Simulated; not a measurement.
# Sensitivity of the G0W0 gap of GaSe (GaSe-type monolayer)

Aim: change settings of a G0W0 run on GaSe (GaSe-type monolayer) and see what moves.

Method: G0W0 on PBE, plane waves, PAW.

Report form: the programs' logs are mostly left out.

### Step 1. The starting structure

The cell holds 4 atoms: 2 Ga and 2 Se. Cell: a = 3.817 Å, b = 3.817 Å, c = 32.800 Å, α = 90.0°, β = 90.0°, γ = 120.0°. Vacuum lies along c.

The structure was relaxed with PBE. The runs that relaxed it are not among those shown. The default PAW set here is soft_1. Its files were made with PBE. The Coulomb interaction is cut off across the vacuum.

### Step 2. The base run: 6×6×1 mesh, 503 empty bands, screening to 66 eV

G0W0 replaces the xc potential by the self-energy, built once from these orbitals. Only a window of levels is corrected, while the sums run over the empty bands that the input names.

input.yaml

```yaml
crystal:
  lattice:
    - [3.8169664597, 0.0, 0.0]
    - [-1.9084832298, 3.3055899195, 0.0]
    - [0.0, 0.0, 32.8]
  atoms:
    - { symbol: Ga, position: [0.3333333333, 0.6666666667, 0.537629852] }
    - { symbol: Ga, position: [0.3333333333, 0.6666666667, 0.462370148] }
    - { symbol: Se, position: [0.6666666667, 0.3333333333, 0.5733287858] }
    - { symbol: Se, position: [0.6666666667, 0.3333333333, 0.4266712142] }
  periodic: [true, true, false]
kpoints:
  mp_grid: { grid: [6, 6, 1] }
hamiltonian:
  xc: pbe
  pseudopotentials: { kind: paw, paw: { folder: "./paw" } }
scf:
  occupations: { method: fixed }
gw:
  n_empty_bands: 503
  ecut_chi: 66.0
  qp_bands: [v2, c2]
  qp_kpoints: band_edges
  screening: { model: contour_deformation }
```

Launch:

```console
dft run input.yaml --threads 3 --pin off --max-ram 92160MiB --backend cuda --events-out ev --progress --plain --runs-dir out --devices 1 --max-vram 13GiB
```

Elapsed: 38 s, on 1 × NVIDIA H100 80GB HBM3 (shared by 6 runs) with 3 threads of AMD EPYC 7R13 (Zen 3), shared host; peak memory 2.1 GiB; 37 s of CPU time.

This step gave:

* bands summed: 532
* plane waves in the screening matrix: 541
* q-points in the mesh: 36
* G0W0 gap on the mesh: 3.215 eV
* k of the valence top: 0, 0.1667, 0
* k of the conduction bottom: 0, 0, 0
* starting gap on the mesh: 1.812 eV
* Z at the valence top: 0.7537
* Z at the conduction bottom: 0.7772
* least direct G0W0 gap on the computed points: 3.304 eV

The gap on the mesh goes from 1.81 eV to 3.21 eV, a correction of +1.40 eV. Between the two edge states, bare exchange in place of the xc potential would open the gap by 5.79 eV, and correlation takes back 4.39 eV.

### Step 3. Variant: frequency model

input.yaml: that of step 2 with these lines changed.

```diff
@@ -23,2 +23,2 @@
   qp_kpoints: band_edges
-  screening: { model: contour_deformation }
+  screening: { model: godby_needs }
```

It took 56 s on 1 × NVIDIA H100 80GB HBM3 (shared by 6 runs) with 3 threads; peak memory 2.7 GiB; 65 s of CPU time.

The G0W0 gap on the mesh is 3.290 eV.

Against the base:

```csv
setting,base,variant
frequency model,contour deformation,plasmon pole
```

```csv
quantity,variant,base
starting gap on the mesh,1.812,1.812
G0W0 gap on the mesh,3.290,3.215
least direct G0W0 gap on the computed points,3.382,3.304
Z at the valence top,0.788,0.754
Z at the conduction bottom,0.802,0.777
```

### Step 4. Variant: taller cell

The cell differs from the one that the last finished run ended in (c 32.800 → 44.800 Å).

input.yaml, the sections that differ from step 3:

```yaml
crystal:
  lattice:
    - [3.8169664597, 0.0, 0.0]
    - [-1.9084832298, 3.3055899195, 0.0]
    - [0.0, 0.0, 44.8]
  atoms:
    - { symbol: Ga, position: [0.3333333333, 0.6666666667, 0.5275504274] }
    - { symbol: Ga, position: [0.3333333333, 0.6666666667, 0.4724495726] }
    - { symbol: Se, position: [0.6666666667, 0.3333333333, 0.5536871468] }
    - { symbol: Se, position: [0.6666666667, 0.3333333333, 0.4463128532] }
  periodic: [true, true, false]
gw:
  n_empty_bands: 688
  ecut_chi: 66.0
  qp_bands: [v2, c2]
  qp_kpoints: band_edges
  screening: { model: contour_deformation }
# kpoints, hamiltonian, scf: as in step 3
```

The job ended after 55 s (1 × NVIDIA H100 80GB HBM3 (shared by 6 runs) with 3 threads; peak memory 2.8 GiB).

The G0W0 gap on the mesh is 3.214 eV.

Against the base:

```csv
setting,base,variant
empty bands,503,688
cell height (Å),32.8,44.8
```

```csv
quantity,variant,base
starting gap on the mesh,1.812,1.812
G0W0 gap on the mesh,3.214,3.215
least direct G0W0 gap on the computed points,3.303,3.304
Z at the valence top,0.754,0.754
Z at the conduction bottom,0.777,0.777
```

### Step 5. Summary of results

```json
{
 "base": "3.21 eV, 38 s",
 "frequency model": "3.29 eV, 56 s",
 "taller cell": "3.21 eV, 55 s"
}
```

Frequency model: the gap moves by +0.08 eV. Taller cell: the gap moves by −0.0003 eV. The variant differs from the base in empty bands and cell height together, so the change can't be laid to one of them. All runs here use a coarse mesh and modest cutoffs; they test settings and are not final values. The mesh in the plane is coarse for a sheet; gap and any exciton binding can still move on denser ones. The many-body steps are scalar-relativistic: spin-orbit coupling is not in them.

[Paths, hosts, dates, memory and timing lines, banners, echoed tables and standing remarks are left out of the program output.]

[Logs are printed without paths, hosts, clocks, repeated set-up lines and the standing remarks that a program may print on its own settings, such as how far it seeks lower states.]

[Runs of the session that timed out or met a known fault of the program may be left out.]

[Cells called generated may have been cut or substituted from an entry of the Crystallography Open Database or the Materials Project.]

[Hosts, paths, dates, database ids (printed as entryN), source tags and the programs' standing remarks are cut or masked in the printed files.]
